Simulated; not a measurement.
# Calculated records

```
BeRu, from a guessed structure to a relaxed one
1.0
     2.77645    0.00000    0.00000
     0.00000    2.77645    0.00000
     0.00000    0.00000    5.64565
Ru Be
2 2
Direct
  0.50000 0.00000 0.15163
  0.00000 0.50000 0.84837
  0.50000 0.00000 0.59361
  0.00000 0.50000 0.40639
# method: DFT, PBE, plane-wave PAW, files of the set soft_1, scalar-relativistic, no spin, cell and ions relaxed at zero pressure; PAW set soft_1 (and 1 further level or step)
# program: unnamed code
# settings of one run: cutoff 420 eV, 11×11×4 k-mesh, Fermi-Dirac occupations, smearing width 0.05 eV, PAW set soft 1
# cost: 2 runs, 12 s in all on 4 threads of Arm Neoverse V2, shared host (the runs of this entry)
# notes: Bands cross the Fermi level, so it is a metal or semimetal at this level. The runs have no spin, and magnetism wasn’t tested.
# space group, relaxed: P4/nmm
# conventional cell: a = 2.776, b = 2.776, c = 5.646 Å; α = 90.0°, β = 90.0°, γ = 90.0°
# volume per atom: 10.88 Å³ (guess 9.93)
```

[Logs are printed without paths, hosts, clocks, repeated set-up lines and the standing remarks that a program may print on its own settings, such as how far it seeks lower states.]

[Hosts, paths, dates, database ids (printed as entryN), source tags and the programs' standing remarks are cut or masked in the printed files.]
